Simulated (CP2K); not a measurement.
Consider cyanoketene at its PBE geometry (Å).

```xyz
6

N     2.2322   -0.7726   -0.0394
C     1.2078   -0.2158    0.0360
C    -0.0335    0.4559    0.1269
C    -1.1614   -0.1976   -0.1520
O    -2.1460   -0.7721   -0.3976
H    -0.0992    1.5022    0.4260
```

Method: CP2K XAS_TDP, all-electron GAPW, PBEh(45%), aug-cc-pVDZ, TDA, GW2X-corrected core level, no relativity.

Where do the C K-edge lines lie, and how strong are they?

Leading lines: C2 288.95 eV, C3 289.35 eV and C4 289.30 eV. The leading line of an atom is its first one with 35 % of the strongest within 2.5 eV of its lowest line over the strength cut. Core ionisation energies at this level: C3 293.94, C4 298.13 and C2 294.33 eV.

The first six lines of each atom with a strength over 0.0015:

| atom | energy (eV) | states | strength, one atom | above the computed threshold |
| --- | --- | --- | --- | --- |
| C2 (bonded to C and N) | 288.95 | 1 | 0.0403 |  |
|  | 289.31 | 1 | 0.0454 |  |
|  | 290.24 | 1 | 0.0190 |  |
|  | 293.17 | 1 | 0.0182 |  |
|  | 294.49 | 1 | 0.0041 | yes |
|  | 294.95 | 1 | 0.0019 | yes |
| C3 (bonded to 2 C and H) | 289.35 | 1 | 0.0238 |  |
|  | 291.09 | 1 | 0.0031 |  |
|  | 291.52 | 1 | 0.0064 |  |
|  | 292.54 | 1 | 0.0150 |  |
|  | 292.90 | 1 | 0.0249 |  |
|  | 293.06 | 1 | 0.0106 |  |
| C4 (bonded to C and O) | 289.30 | 1 | 0.0739 |  |
|  | 291.77 | 1 | 0.0692 |  |
|  | 296.47 | 1 | 0.0022 |  |
|  | 297.13 | 1 | 0.0025 |  |
|  | 297.42 | 1 | 0.0022 |  |
|  | 297.46 | 1 | 0.0020 |  |

Lines are vertical, at one geometry, with no vibrational structure. GW2X ionisation energies and lines can be off by 1 to 2 eV either way, and a good line position may hide errors that cancel. These values hold no scalar relativity, about 0.1 eV for C 1s. Rydberg lines, and the discretised continuum above threshold, depend on the basis and the box.

Cost of the run (CP2K, core-level spectrum, PBEh(45%), all-electron, C3HNO, 6 atoms, basis aug-cc-pVDZ): 24 s of wall time on 2 threads of Arm Neoverse V1, shared host.

[Banner, clock and machine lines of the logs are left out without a mark of their own.]

[Logs are printed without paths, hosts, clocks, repeated set-up lines and the standing remarks that a program may print on its own settings, such as how far it seeks lower states.]

[Hosts, paths, dates, database ids (printed as entryN), source tags and the programs' standing remarks are cut or masked in the printed files.]
